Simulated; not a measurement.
Rows from a G0W0 calculation on WSe2 (2H monolayer) (G0W0 on PBE, plane waves, PAW; 9×9×1 mesh, 541 empty bands, screening to 90 eV), in eV. Spin-orbit coupling is left out.

```tsv
row	Σx	Σc	Vxc	Z
A	-14.70	-4.08	-19.24	0.72
B	-13.13	-3.49	-17.02	0.74
C	-18.39	0.29	-17.81	0.73
D	-12.56	-4.02	-17.06	0.74
E	-19.23	1.08	-17.83	0.72
F	-15.67	-3.59	-19.73	0.73
```

Question: Which rows are filled states and which are empty ones, and how can one tell?

Filled: C and E. Empty: A, B, D and F. The sign of Σc tells: for a filled state bare exchange, which holds its interaction with itself, lies below Vxc (Σx − Vxc is -0.6 eV or lower here) and screening gives part back as a positive Σc. For an empty state Σx lies above Vxc (+3.9 eV or more) and the Coulomb hole leaves Σc negative.

Measured cost: 1.9 min on 1 × NVIDIA H100 80GB HBM3 (shared by up to 6 runs) with 3 threads of AMD EPYC 7R13 (Zen 3), shared host (G0W0, PBE, WSe2, 3 atoms, k-mesh 9×9×1, cutoff 420 eV, 541 empty bands, screening cutoff 90 eV, contour deformation).

[Paths, hosts, dates, memory and timing lines, banners, echoed tables and standing remarks are left out of the program output.]

[Logs are printed without paths, hosts, clocks, repeated set-up lines and the standing remarks that a program may print on its own settings, such as how far it seeks lower states.]

[Runs of the session that timed out or met a known fault of the program may be left out.]

[Cells called generated may have been cut or substituted from an entry of the Crystallography Open Database or the Materials Project.]

[Hosts, paths, dates, database ids (printed as entryN), source tags and the programs' standing remarks are cut or masked in the printed files.]
